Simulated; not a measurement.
# Band gap of Si2As4W (MoSi2N4-type monolayer) from density functionals to GW

Which level of theory is worth its cost for the gap of Si2As4W (MoSi2N4-type monolayer)?

Main program and level: unnamed code; density functionals, hybrids and G0W0, plane waves, PAW.

### Step 1. The starting structure

The cell holds 7 atoms: 1 W, 4 As and 2 Si. Its edges and angles: a = 3.552 Å, b = 3.552 Å, c = 42.800 Å, α = 90.0°, β = 90.0°, γ = 120.0°. Vacuum lies along c.

Structure file:

```cif
data_structure
_symmetry_space_group_name_H-M 'P 1'
_symmetry_Int_Tables_number 1
_cell_length_a 3.5516
_cell_length_b 3.5516
_cell_length_c 42.8000
_cell_angle_alpha 90.000
_cell_angle_beta 90.000
_cell_angle_gamma 120.000
_cell_volume 467.54
loop_
_atom_site_label
_atom_site_type_symbol
_atom_site_fract_x
_atom_site_fract_y
_atom_site_fract_z
_atom_site_occupancy
W1 W 0.00000 0.00000 0.50000 1
As2 As 0.33333 0.66667 0.53451 1
As3 As 0.33333 0.66667 0.46549 1
Si4 Si 0.33333 0.66667 0.58865 1
Si5 Si 0.33333 0.66667 0.41135 1
As6 As 0.66667 0.33333 0.61437 1
As7 As 0.66667 0.33333 0.38563 1
```

The structure was relaxed with LDA. The runs that relaxed it are not among those shown. Spin-orbit coupling is left out unless a step names it. The Coulomb interaction is cut off across the vacuum.

### Step 2. LDA on the 6×6×1 mesh

Levels along a band path, at the cheap level, show where the edges lie and whether the meshes to come will hold them.

This step: DFT, LDA, plane waves, PAW; PAW set soft_1.

File input.yaml:

```yaml
crystal:
  lattice:
    - [3.5515699494, 0.0, 0.0]
    - [-1.7757849747, 3.0757497995, 0.0]
    - [0.0, 0.0, 42.8]
  atoms:
    - { symbol: W, position: [0.0, 0.0, 0.5] }
    - { symbol: As, position: [0.3333333333, 0.6666666667, 0.5345136757] }
    - { symbol: As, position: [0.3333333333, 0.6666666667, 0.4654863243] }
    - { symbol: Si, position: [0.3333333333, 0.6666666667, 0.5886517272] }
    - { symbol: Si, position: [0.3333333333, 0.6666666667, 0.4113482728] }
    - { symbol: As, position: [0.6666666667, 0.3333333333, 0.6143724848] }
    - { symbol: As, position: [0.6666666667, 0.3333333333, 0.3856275152] }
  periodic: [true, true, false]
kpoints:
  mp_grid: { grid: [6, 6, 1] }
  band_path:
    path:
      - [0, 0, 0]
      - [0.5, 0, 0]
      - [0.3333333333333, 0.3333333333333, 0]
      - [0, 0, 0]
    npoints: 10
hamiltonian:
  xc: lda
  pseudopotentials: { kind: paw, paw: { folder: soft_1 }, xc_functional: pbe }
scf:
  occupations: { method: fermi_dirac, width: 0.02 }
  n_extra_bands: 6
output:
  eigenvalues: true
  forces: true
  stress: true
  write_density: true
  write_potential: true
  elf: true
  volumetric_format: npy
```

The run is started by

```bash
$ dft run input.yaml --threads 4 --pin off --max-ram 17510MiB --backend cpu --events-out ev --progress --plain --runs-dir out
```

Numbers of over 12 decimals in the logs are rounded to 6 here.

Output:

```text
scf.n_extra_bands = 6 over 41 filled bands (N_el = 82.0): the run solves 47 bands
Engine: dft, aarch64-unknown-linux-gnu
Pseudopotentials: kind: paw
Pseudopotential: W, paw, valence charge 14, recommended cutoff 420 eV (normal), soft_1/W.paw
Pseudopotential: As, paw, valence charge 15, recommended cutoff 420 eV (normal), soft_1/As.paw
Pseudopotential: Si, paw, valence charge 4, recommended cutoff 420 eV (normal), soft_1/Si.paw
Functional definition: SPW92
  exchange = slater_x
  correlation = pw_c
Crystal: 7 atoms, lattice volume = 467.536 Å³
Basis set: ecut = 420 eV, 9017 PW (Γ)
Bands: 47, of which v1, the nominal top of the filled ones, is band 41 counted from 1 (40 counted from 0)
Symmetry: 12 space group operations
Space group: P-6m2 (ITA 187), of the structure as read, at distance tolerance 7.8e-5 Å
k-points: 7 of 36 (time reversal used)
Non-local potential: W, projectors of the file, l = 0: 3, l = 1: 2, l = 2: 2, l = 3: 1
Non-local potential: As, projectors of the file, l = 0: 2, l = 1: 2, l = 2: 3, l = 3: 1
Non-local potential: Si, projectors of the file, l = 0: 2, l = 1: 2, l = 2: 1
PAW form: soft (Blöchl's): semilocal exchange-correlation on the pseudo side does not see the compensation charge
PAW frozen core: W, regenerated for the run's functional, and the local potential with it (the file was generated under x = pbe(κ = 0.804, μ = 0.219515), c = pbe(β = 0.066725))
PAW frozen core: As, regenerated for the run's functional, and the local potential with it (the file was generated under x = pbe(κ = 0.804, μ = 0.219515), c = pbe(β = 0.066725))
PAW frozen core: Si, regenerated for the run's functional, and the local potential with it (the file was generated under x = pbe(κ = 0.804, μ = 0.219515), c = pbe(β = 0.066725))
PAW one-centre angular grid: W, 590 points (default); XC on 64 Gauss nodes
PAW one-centre angular grid: As, 590 points (default); XC on 64 Gauss nodes
PAW one-centre angular grid: Si, 110 points (default); XC on 64 Gauss nodes
Initial density: superposition of atomic densities (neutral atoms: chi_scale 0, normalization atom)
Initial wavefunctions: pseudopotential atomic-orbital guess
Functional: x = slater, c = lda
SCF iter   1: F=—  HF=-30443.667260 eV  |F-HF|=—  |Δ(HF+E_count)|=         —  Δρ=2.19e-2  dr2=3.68e0  ethr=3.10e-3  ⟨swp⟩=12.7  Hψ=1851  notcnv=0
preconditioner: auto → Resta (q_TF=auto, 2.041 Å⁻¹)  ε∞=2.6  [insulator: Δε(μ)=0.356 eV  Ē_g=7.898 eV  σ=0.020 eV  W_gap=1.00  n_scr=26 (ndim 8)  ℏωp=10.0 eV  f_vac=0.680  D(μ)=0.00/eV (n_scr^D=0)  ε∞_Penn≈2.6  vacuum switching on, ρ_ref=4.5e-3 e/Å³]
SCF iter   2: F=—  HF=-30443.018361 eV  |F-HF|=—  |Δ(HF+E_count)|=   6.49e-1  Δρ=1.25e-2  dr2=1.72e0  ethr=3.10e-3  ⟨swp⟩=4.4  Hψ=603  notcnv=0  defer=10
SCF iter   3: F=—  HF=-30442.966894 eV  |F-HF|=—  |Δ(HF+E_count)|=   5.15e-2  Δρ=8.38e-3  dr2=2.14e0  ethr=2.10e-3  ⟨swp⟩=4.1  Hψ=628  notcnv=0  defer=3
SCF iter   4: F=—  HF=-30442.730938 eV  |F-HF|=—  |Δ(HF+E_count)|=   2.36e-1  Δρ=1.83e-3  dr2=2.41e-2  ethr=2.10e-3  ⟨swp⟩=3.7  Hψ=518  notcnv=0  defer=10
SCF iter   5: F=—  HF=-30442.722039 eV  |F-HF|=—  |Δ(HF+E_count)|=   8.90e-3  Δρ=6.04e-4  dr2=1.70e-3  ethr=2.94e-5  ⟨swp⟩=4.1  Hψ=804  notcnv=0  defer=10
SCF iter   6: F=—  HF=-30442.722249 eV  |F-HF|=—  |Δ(HF+E_count)|=   2.11e-4  Δρ=2.59e-4  dr2=6.91e-4  ethr=2.08e-6  ⟨swp⟩=3.0  Hψ=532  notcnv=0  defer=10
SCF iter   7: F=—  HF=-30442.722219 eV  |F-HF|=—  |Δ(HF+E_count)|=   3.00e-5  Δρ=7.04e-5  dr2=8.12e-5  ethr=8.42e-7  ⟨swp⟩=3.0  Hψ=457  notcnv=0  defer=10
SCF iter   8: F=—  HF=-30442.722322 eV  |F-HF|=—  |Δ(HF+E_count)|=   1.02e-4  Δρ=2.49e-5  dr2=7.07e-6  ethr=9.90e-8  ⟨swp⟩=3.1  Hψ=529  notcnv=0  defer=10
SCF iter   9: F=—  HF=-30442.722323 eV  |F-HF|=—  |Δ(HF+E_count)|=   1.70e-6  Δρ=8.48e-6  dr2=2.06e-6  ethr=8.63e-9  ⟨swp⟩=2.9  Hψ=516  notcnv=0  defer=10
SCF iter  10: F=-30442.722323 eV  HF=-30442.722323 eV  |F-HF|=1.98e-9  |Δ(HF+E_count)|=   7.14e-8  Δρ=1.77e-6  dr2=3.61e-8  ethr=1.22e-10  ⟨swp⟩=25.4  Hψ=3731  notcnv=0
SCF 1 converged in 10 iterations: F = -30442.722323 eV  dr2 = 3.61e-8
[...]
NSCF: frozen V_eff on 31 k-points
WARN: The output density's exchange-correlation potential varies sharply where the density is thin. Do not read a vacuum level from v_tot or v_xc, or from such a field of the output density. On a cell that repeats whose density bears no net charge and no dipole along the vacuum's axis use v_es (v_loc + v_h of the components); under efield.dipole_correction with no amplitude use v_es + v_field, which holds any externa [...]
SCF converged after 10 iterations
Free energy (F): -30442.722323 eV
Harris-Foulkes:  -30442.722323 eV  (|F-HF|=1.98e-9)
Internal energy: -30442.722323 eV  (E = F + TS)
E sigma→0 (E₀):  -30442.722323 eV
Entropy (-TS):   -0.000000 eV (-0.000 meV/atom)
Fermi energy:    -4.626068 eV
--- Per-component energies (eV) ---
  E_band       = -2388.064193
  E_kinetic    = 901.799072
  E_local      = -391365.195336  (includes V_loc(G=0)·N_el)
  E_nonlocal   = -1528.786408
  E_hartree    = 195438.265063
  E_xc         = -660.768260
  E_vxc        = -626.254396  (∫ρ·V_xc dr)
  E_paw        = -17024.581139  (= ΣΔE_a)
  E_vpaw       = -646.088879  (= ΣTr[D̂ρ^β])
  E_aug_tail   = 0.000182  (compensation charges beyond the density's cutoff)
  E_ewald      = 183787.791675
  E_core_change = 8.752827  (= ΣΔE_core)
  E_smearing   = -0.000000  (= −TS)
  E_closure    = -0.000000  (closes the sum)
  Σ components = -30442.722323   (vs F -30442.722323, Δ=0.00e0)
--- Forces (eV/Å), atoms counted from 1 ---
  atom   1  W      0.00000000     0.00000000     0.00000000
  atom   2  As     0.00000000    -0.00000000     0.00017549
  atom   3  As     0.00000000    -0.00000000    -0.00017549
  atom   4  Si     0.00000000     0.00000000    -0.00160875
  atom   5  Si    -0.00000000     0.00000000     0.00160875
  atom   6  As    -0.00000000     0.00000000     0.00043752
  atom   7  As    -0.00000000     0.00000000    -0.00043752
  max |Σ_I F_I| component: 5.54e-17 eV/Å
--- 2D stress c σ (N/m, compression-positive) ---
       -0.007184       0.000000       0.000000
        0.000000      -0.007184       0.000000
        0.000000       0.000000       0.000000
  P = ½ c Tr σ = -0.0072 N/m
--- Band table (eV; the first three rows and the last of 7) ---
  k-point 0: bands = [... 37 lower, -5.7096, -5.6639, -5.6639, -5.2578, -2.4191, -2.4075, -2.1876, -2.1876, ... 2 higher]
  k-point 1: bands = [... 37 lower, -6.3586, -6.2444, -6.0934, -5.4426, -3.0928, -2.9525, -2.1158, -2.1080, ... 2 higher]
  k-point 2: bands = [... 37 lower, -7.0181, -6.4216, -6.3120, -5.9974, -3.6856, -3.4977, -3.3413, -2.8689, ... 2 higher]
  k-point 6: bands = [... 37 lower, -7.1699, -6.9768, -6.9067, -4.8774, -4.3747, -3.8128, -2.9287, -2.7032, ... 2 higher]
```

Elapsed: 15 s, on 4 threads of Arm Neoverse V1, shared host; peak memory 1 GiB.

Reading the cycles: dr2 is the Hartree energy of the density residual (eV), the measure of convergence; HF is the Harris–Foulkes estimate of the energy, which meets the free energy F at convergence.

Numbers from this step:

```yaml
filled_bands: 41
gap: 0.5027 eV
valence_top_at: K
conduction_bottom_at: K
least_direct_gap: 0.5027 eV
cell_height: 42.80 Å
thickness_between_outer_atoms: 9.790 Å
ionisation_potential_top_face: 4.877 eV
electron_affinity_top_face: 4.375 eV
```

The gap is direct, at (0.333, 0.333, 0.000).

### Step 3. LDA+SOC on the 9×9×1 mesh

Spin-orbit coupling can split or shift the edges; a non-collinear run measures by how much.

This step: DFT, LDA with spin-orbit coupling, plane waves, PAW; PAW set soft_1.

Edit input.yaml of step 2 so:

```diff
@@ -15,3 +15,3 @@
 kpoints:
-  mp_grid: { grid: [6, 6, 1] }
+  mp_grid: { grid: [9, 9, 1] }
   band_path:
@@ -25,6 +25,9 @@
   xc: lda
-  pseudopotentials: { kind: paw, paw: { folder: soft_1 }, xc_functional: pbe }
+  pseudopotentials: { kind: paw_fr, paw: { folder: soft_1 }, xc_functional: pbe }
 scf:
   occupations: { method: fermi_dirac, width: 0.02 }
-  n_extra_bands: 6
+  n_extra_bands: 12
+magnetization:
+  noncollinear: true
+  spin_orbit: true
 output:
@@ -33,5 +36 @@
   stress: true
-  write_density: true
-  write_potential: true
-  elf: true
-  volumetric_format: npy
```

Output:

```text
[...]
non-collinear run that drives no moment, with spin-orbit: no starting moment large enough to seed its density (crystal.atoms[].spin), no starting occupations that ask for one, no magnetisation constraint and no magnetic field, so the semilocal B_xc is pinned to zero
Crystal: 7 atoms, lattice volume = 467.536 Å³
Basis set: ecut = 420 eV, 9017 PW (Γ)
Bands: 94, of which v1, the nominal top of the filled ones, is band 82 counted from 1 (81 counted from 0)
Symmetry: 12 space group operations + 12 with time reversal
[...]
k-points: 12 of 81 (time reversal used)
Projection manifold: j_resolved (fully-relativistic pseudo-atomic orbitals)
[...]
atom   3  As     0.00000000    -0.00000000     0.00501608
  atom   4  Si     0.00000000     0.00000000    -0.01497152
  atom   5  Si     0.00000000     0.00000000     0.01497152
  atom   6  As     0.00000000     0.00000000     0.02521027
  atom   7  As     0.00000000     0.00000000    -0.02521027
  max |Σ_I F_I| component: 9.41e-17 eV/Å
--- 2D stress c σ (N/m, compression-positive) ---
       -0.150529       0.000000       0.000000
        0.000000      -0.150529       0.000000
        0.000000       0.000000       0.000000
  P = ½ c Tr σ = -0.1505 N/m
--- Band table (eV; the first three rows and the last of 12) ---
  k-point 0: bands = [... 78 lower, -5.5657, -5.5657, -5.1907, -5.1907, -2.4268, -2.4268, -2.4234, -2.4234, ... 8 higher]
  k-point 1: bands = [... 78 lower, -5.9244, -5.9244, -5.2504, -5.2504, -2.7850, -2.7850, -2.6848, -2.6848, ... 8 higher]
  k-point 2: bands = [... 78 lower, -6.2262, -6.2262, -5.6326, -5.6326, -3.3150, -3.3150, -3.1201, -3.1201, ... 8 higher]
  k-point 11: bands = [... 78 lower, -6.9080, -6.9077, -5.1311, -4.6321, -4.4018, -4.3794, -3.9587, -3.6953, ... 8 higher]
[key lines of the parts left out:]
SCF converged after 11 iterations
Magnetization: |M| = 0.0000 μB,  M = (+0.0000, +0.0000, +0.0000) μB
Free energy (F): -30466.864229 eV
Fermi energy:    -4.519762 eV
```

The job ended after 3.3 min (4 threads; peak memory 3.5 GiB; 13 min of CPU time).

Numbers from this step:

```yaml
filled_bands: 82
gap: 0.2303 eV
valence_top_at: K
conduction_bottom_at: K
least_direct_gap: 0.2303 eV
cell_height: 42.80 Å
thickness_between_outer_atoms: 9.790 Å
ionisation_potential_top_face: 4.632 eV
electron_affinity_top_face: 4.402 eV
```

The gap stands −0.27 eV against LDA.

### Step 4. HSE06 on the 6×6×1 mesh

The screened hybrid is the usual rung above semilocal functionals: a quarter of exact exchange, cut off beyond a few ångström.

This step: DFT, HSE06, plane waves, PAW; PAW set soft_1.

File input.yaml:

```yaml
crystal:
  lattice:
    - [3.5515699494, 0.0, 0.0]
    - [-1.7757849747, 3.0757497995, 0.0]
    - [0.0, 0.0, 42.8]
  atoms:
    - { symbol: W, position: [0.0, 0.0, 0.5] }
    - { symbol: As, position: [0.3333333333, 0.6666666667, 0.5345136757] }
    - { symbol: As, position: [0.3333333333, 0.6666666667, 0.4654863243] }
    - { symbol: Si, position: [0.3333333333, 0.6666666667, 0.5886517272] }
    - { symbol: Si, position: [0.3333333333, 0.6666666667, 0.4113482728] }
    - { symbol: As, position: [0.6666666667, 0.3333333333, 0.6143724848] }
    - { symbol: As, position: [0.6666666667, 0.3333333333, 0.3856275152] }
  periodic: [true, true, false]
kpoints:
  mp_grid: { grid: [6, 6, 1] }
  band_path:
    path: [[0.0, 0.0, 0.0], [0.5, 0.0, 0.0], [0.3333333333, 0.3333333333, 0.0]]
    npoints: 1
hamiltonian:
  xc: hse06
  pseudopotentials: { kind: paw, paw: { folder: soft_1 } }
scf:
  occupations: { method: fixed }
  n_extra_bands: 6
  convergence: { dr2_threshold: 1.0e-10 }
output:
  eigenvalues: true
```

Output:

```text
[...]
davidson cushion auto → on  (no smearing: the cushion is to keep the highest requested band from converging to the state above it; pin scf.eigensolver.cushion to override)
Crystal: 7 atoms, lattice volume = 467.536 Å³
Basis set: ecut = 420 eV, 9017 PW (Γ)
Bands: 47, of which v1, the nominal top of the filled ones, is band 41 counted from 1 (40 counted from 0)
Symmetry: 12 space group operations
[...]
k-points: 7 of 36 (time reversal used)
[...]
k-point 0: bands = [... 37 lower, -6.0057, -5.9400, -5.9400, -5.4244, -1.6421, -1.6421, -1.6294, -1.6125, ... 2 higher]
  k-point 1: bands = [... 37 lower, -6.7036, -6.5625, -6.4130, -5.6399, -2.5922, -2.4229, -1.5864, -1.4776, ... 2 higher]
  k-point 2: bands = [... 37 lower, -7.4224, -6.7656, -6.6515, -6.2332, -3.2235, -3.0005, -2.8359, -2.3842, ... 2 higher]
  k-point 6: bands = [... 37 lower, -7.6253, -7.3734, -7.3017, -4.8690, -4.0903, -3.2834, -2.4291, -2.0361, ... 2 higher]
  the weakly bound empty levels are not read free of the cell's end (exact_exchange)
[key lines of the parts left out:]
Free energy (F): -31088.820385 eV
Fermi energy:    -4.868955 eV
```

It took 3 min on 4 threads; peak memory 8.3 GiB.

Numbers from this step:

```yaml
gap: 0.7786 eV
valence_top_at: K
conduction_bottom_at: K
least_direct_gap: 0.7786 eV
ionisation_potential_top_face: 4.869 eV
electron_affinity_top_face: 4.090 eV
```

The gap stands +0.28 eV against LDA.

### Step 5. PBE0 on the 6×6×1 mesh

PBE0 differs from HSE06 by long-range exchange, so the pair shows what that tail is worth.

This step: DFT, PBE0, plane waves, PAW; PAW set soft_1.

Edit input.yaml of step 4 so:

```diff
@@ -20,3 +20,3 @@
 hamiltonian:
-  xc: hse06
+  xc: pbe0
   pseudopotentials: { kind: paw, paw: { folder: soft_1 } }
@@ -25,3 +25,2 @@
   n_extra_bands: 6
-  convergence: { dr2_threshold: 1.0e-10 }
 output:
```

Output:

```text
[...]
Crystal: 7 atoms, lattice volume = 467.536 Å³
Basis set: ecut = 420 eV, 9017 PW (Γ)
Bands: 47, of which v1, the nominal top of the filled ones, is band 41 counted from 1 (40 counted from 0)
Symmetry: 12 space group operations
[...]
k-points: 7 of 36 (time reversal used)
[...]
k-point 0: bands = [... 37 lower, -6.3457, -6.2755, -6.2755, -5.7657, -1.2952, -1.2931, -1.2931, -1.2786, ... 2 higher]
  k-point 1: bands = [... 37 lower, -7.0523, -6.9083, -6.7615, -5.9869, -2.2576, -2.0853, -1.2290, -1.1268, ... 2 higher]
  k-point 2: bands = [... 37 lower, -7.7862, -7.1183, -7.0122, -6.5926, -2.8839, -2.6638, -2.4971, -2.0333, ... 2 higher]
  k-point 6: bands = [... 37 lower, -7.9977, -7.7419, -7.6680, -5.1515, -3.8030, -2.9449, -2.0837, -1.6704, ... 2 higher]
  the weakly bound empty levels are not read free of the cell's end (exact_exchange)
[key lines of the parts left out:]
Free energy (F): -31086.536603 eV
Fermi energy:    -5.151494 eV
```

The job ended after 2.8 min (4 threads; peak memory 8.2 GiB; 11 min of CPU time).

Numbers from this step:

* gap: 1.349 eV
* valence top at: K
* conduction bottom at: K
* least direct gap: 1.349 eV
* ionisation potential (top face): 5.151 eV
* electron affinity (top face): 3.803 eV

The gap stands +0.85 eV against LDA.

[end of part 1 of 2]

[Paths, hosts, dates, memory and timing lines, banners, echoed tables and standing remarks are left out of the program output.]

[Logs are printed without paths, hosts, clocks, repeated set-up lines and the standing remarks that a program may print on its own settings, such as how far it seeks lower states.]

[Runs of the session that timed out or met a known fault of the program may be left out.]

[Cells called generated may have been cut or substituted from an entry of the Crystallography Open Database or the Materials Project.]

[Hosts, paths, dates, database ids (printed as entryN), source tags and the programs' standing remarks are cut or masked in the printed files.]
